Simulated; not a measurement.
**Moving the knobs of a GW run on HfS2 (1T monolayer)**

A base run on HfS2 (1T monolayer), then changed inputs.

Program: an electronic-structure code. Level of theory: G0W0 on PBE, plane waves, PAW. Results are calculated unless marked as measured.

Most raw output is cut from this account.

In doubt: GW ran without a cut-off Coulomb interaction for the vacuum (step 5), so the values of those runs are not to be relied on.

### 1. Starting point

The cell holds 3 atoms: 1 Hf and 2 S. Its edges and angles: a = 3.656 Å, b = 3.656 Å, c = 29.000 Å, α = 90.0°, β = 90.0°, γ = 120.0°. Vacuum lies along c.

The structure was relaxed with PBE. The runs that relaxed it are not among those shown. Spin-orbit coupling is left out unless a step names it. The default PAW set here is soft_2. Its files were made with PBE. The Coulomb interaction is cut off across the vacuum.

### 2. The base run: 6×6×1 mesh, 408 empty bands, screening to 66 eV

Now the one-shot GW correction: screening in the RPA, then the self-energy of the levels asked for.

input.yaml

```yaml
crystal:
  lattice:
    - [3.6556486985, 0.0, 0.0]
    - [-1.8278243492, 3.1658846402, 0.0]
    - [0.0, 0.0, 29.0]
  atoms:
    - { symbol: Hf, position: [0.0, 0.0, 0.5] }
    - { symbol: S, position: [0.3333333333, 0.6666666667, 0.549798938] }
    - { symbol: S, position: [0.6666666667, 0.3333333333, 0.450201062] }
  periodic: [true, true, false]
kpoints:
  mp_grid: { grid: [6, 6, 1] }
hamiltonian:
  xc: pbe
scf:
  occupations: { method: fixed }
gw:
  n_empty_bands: 408
  ecut_chi: 66.0
  qp_bands: [v2, c2]
  qp_kpoints: band_edges
  screening: { model: contour_deformation }
```

Command:

```
> dft run input.yaml --threads 3 --pin off --max-ram 92160MiB --backend cuda --events-out ev --progress --plain --runs-dir out --devices 1 --max-vram 13GiB  # rebuilt from the run's record
```

The job ended after 42 s (1 × NVIDIA H100 80GB HBM3 (shared by 6 runs) with 3 threads of AMD EPYC 7R13 (Zen 3), shared host; peak memory 1.8 GiB; 61 s of CPU time).

Numbers from this step:

* bands summed: 427
* plane waves in the screening matrix: 429
* q-points in the mesh: 36
* G0W0 gap on the mesh: 2.484 eV
* k of the valence top: 0, 0, 0
* k of the conduction bottom: 0, -0.5, 0
* starting gap on the mesh: 1.315 eV
* Z at the valence top: 0.7307
* Z at the conduction bottom: 0.7401
* least direct G0W0 gap on the computed points: 3.342 eV

The gap on the mesh goes from 1.32 eV to 2.48 eV, a correction of +1.17 eV. Between the two edge states, bare exchange in place of the xc potential would open the gap by 6.66 eV, and correlation takes back 5.49 eV.

### 3. Variant: frequency model

Changes to input.yaml since step 2:

```diff
@@ -21,2 +21,2 @@
   qp_kpoints: band_edges
-  screening: { model: contour_deformation }
+  screening: { model: godby_needs }
```

Run time: 27 s. Hardware: 1 × NVIDIA H100 80GB HBM3 (shared by 6 runs) with 3 threads; peak memory 2.1 GiB; 47 s of CPU time.

The G0W0 gap on the mesh is 2.493 eV.

Against the base:

```
        setting                 base       variant
frequency model  contour deformation  plasmon pole
```

```
                                    quantity  variant   base
                    starting gap on the mesh    1.315  1.315
                        G0W0 gap on the mesh    2.493  2.484
least direct G0W0 gap on the computed points    3.372  3.342
                        Z at the valence top    0.780  0.731
                  Z at the conduction bottom    0.798  0.740
```

### 4. Variant: taller cell

The cell differs from the one that the last finished run ended in (c 29.000 → 41.000 Å).

input.yaml

```yaml
crystal:
  lattice:
    - [3.6556486985, 0.0, 0.0]
    - [-1.8278243492, 3.1658846402, 0.0]
    - [0.0, 0.0, 41.0]
  atoms:
    - { symbol: Hf, position: [0.0, 0.0, 0.5] }
    - { symbol: S, position: [0.3333333333, 0.6666666667, 0.5352236391] }
    - { symbol: S, position: [0.6666666667, 0.3333333333, 0.4647763609] }
  periodic: [true, true, false]
kpoints:
  mp_grid: { grid: [6, 6, 1] }
hamiltonian:
  xc: pbe
scf:
  occupations: { method: fixed }
gw:
  n_empty_bands: 577
  ecut_chi: 66.0
  qp_bands: [v2, c2]
  qp_kpoints: band_edges
  screening: { model: contour_deformation }
```

Run time: 41 s. Hardware: 1 × NVIDIA H100 80GB HBM3 (shared by 6 runs) with 3 threads; peak memory 2.4 GiB; 68 s of CPU time.

The G0W0 gap on the mesh is 2.484 eV.

Against the base:

```
        setting  base  variant
    empty bands   408      577
cell height (Å)  29.0     41.0
```

```
                                    quantity  variant   base
                    starting gap on the mesh    1.315  1.315
                        G0W0 gap on the mesh    2.484  2.484
least direct G0W0 gap on the computed points    3.342  3.342
                        Z at the valence top    0.731  0.731
                  Z at the conduction bottom    0.740  0.740
```

### 5. Variant: repeated sheets, Coulomb interaction not cut

The cell differs from the one that the last finished run ended in (c 41.000 → 18.900 Å).

input.yaml

```yaml
crystal:
  lattice:
    - [3.6556486985, 0.0, 0.0]
    - [-1.8278243492, 3.1658846402, 0.0]
    - [0.0, 0.0, 18.9]
  atoms:
    - { symbol: Hf, position: [0.0, 0.0, 0.5] }
    - { symbol: S, position: [0.3333333333, 0.6666666667, 0.5764110689] }
    - { symbol: S, position: [0.6666666667, 0.3333333333, 0.4235889311] }
  periodic: [true, true, true]
kpoints:
  mp_grid: { grid: [6, 6, 1] }
hamiltonian:
  xc: pbe
scf:
  occupations: { method: fixed }
gw:
  n_empty_bands: 266
  ecut_chi: 66.0
  qp_bands: [v2, c2]
  qp_kpoints: band_edges
  screening: { model: contour_deformation }
```

Wall time 20 s (1 × NVIDIA H100 80GB HBM3 (shared by 6 runs) with 3 threads); peak memory 1.3 GiB.

Against the base:

```
        setting               base  variant
    empty bands                408      266
cell height (Å)               29.0     18.9
Coulomb cut-off  across the vacuum     none
```

```
                                    quantity  variant   base
                    starting gap on the mesh    1.316  1.315
                        G0W0 gap on the mesh    2.395  2.484
least direct G0W0 gap on the computed points    3.252  3.342
                        Z at the valence top    0.730  0.731
                  Z at the conduction bottom    0.740  0.740
```

### 6. What came out

| Property | Result |
| --- | --- |
| base | 2.48 eV, 42 s |
| frequency model | 2.49 eV, 27 s |
| taller cell | 2.48 eV, 41 s |
| repeated sheets, Coulomb interaction not cut | 2.40 eV, 20 s |

Frequency model: the gap moves by +0.01 eV. Taller cell: the gap moves by +0.0001 eV. The variant differs from the base in empty bands and cell height together, so the change can't be laid to one of them. Repeated sheets, Coulomb interaction not cut: the gap moves by −0.09 eV and the time by a factor of 0.47; such settings are too crude to quote. The variant differs from the base in empty bands, cell height and Coulomb cut-off together, so the change can't be laid to one of them. All runs here use a coarse mesh and modest cutoffs; they test settings and are not final values. The mesh in the plane is coarse for a sheet; gap and any exciton binding can still move on denser ones. The many-body steps are scalar-relativistic: spin-orbit coupling is not in them.

[Paths, hosts, dates, memory and timing lines, banners, echoed tables and standing remarks are left out of the program output.]

[Logs are printed without paths, hosts, clocks, repeated set-up lines and the standing remarks that a program may print on its own settings, such as how far it seeks lower states.]

[Runs of the session that timed out or met a known fault of the program may be left out.]

[Cells called generated may have been cut or substituted from an entry of the Crystallography Open Database or the Materials Project.]

[Hosts, paths, dates, database ids (printed as entryN), source tags and the programs' standing remarks are cut or masked in the printed files.]
